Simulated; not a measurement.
# Calculated records

```
! title: A hypothetical structure for LiNiSnS4
! method: DFT, PBE, plane-wave PAW, files of the set soft_1, scalar-relativistic, ferromagnetic start, cell and ions relaxed at zero pressure; PAW set soft_1 (and 1 further level or step)
! program: unnamed code
! settings of one run: cutoff 420 eV, 5×7×5 k-mesh, Fermi-Dirac occupations, smearing width 0.05 eV, collinear spin, PAW set soft 1, starting moments 0 1 0 0 0 0 0 μB
! cost: 2 runs, 3.8 min in all on 4 threads of Arm Neoverse V1, shared host (the runs of this entry)
! notes: The run is spin-polarised, with a total moment of 0.83 μB a cell (absolute 0.88). Bands cross the Fermi level, so it is a metal or semimetal at this level.
! space group, relaxed: P2/m
! conventional cell: a = 6.155, b = 3.598, c = 6.510 Å; α = 90.0°, β = 105.7°, γ = 90.0°
! volume per atom: 19.83 Å³ (guess 20.40)
! total moment: 0.83 μB in the cell of 7 atoms
CELL_PARAMETERS angstrom
6.50712 0.00000 0.19817
0.00000 3.59837 0.00000
-1.84533 0.00000 5.87225
ATOMIC_POSITIONS crystal
Sn 0.50000 0.00000 0.50000
Ni 0.50000 0.50000 0.00000
S 0.70520 0.00000 0.20272
S 0.72433 0.50000 0.76668
S 0.27567 0.50000 0.23332
S 0.29480 0.00000 0.79728
Li 0.00000 0.00000 0.00000
```

[Logs are printed without paths, hosts, clocks, repeated set-up lines and the standing remarks that a program may print on its own settings, such as how far it seeks lower states.]

[Hosts, paths, dates, database ids (printed as entryN), source tags and the programs' standing remarks are cut or masked in the printed files.]
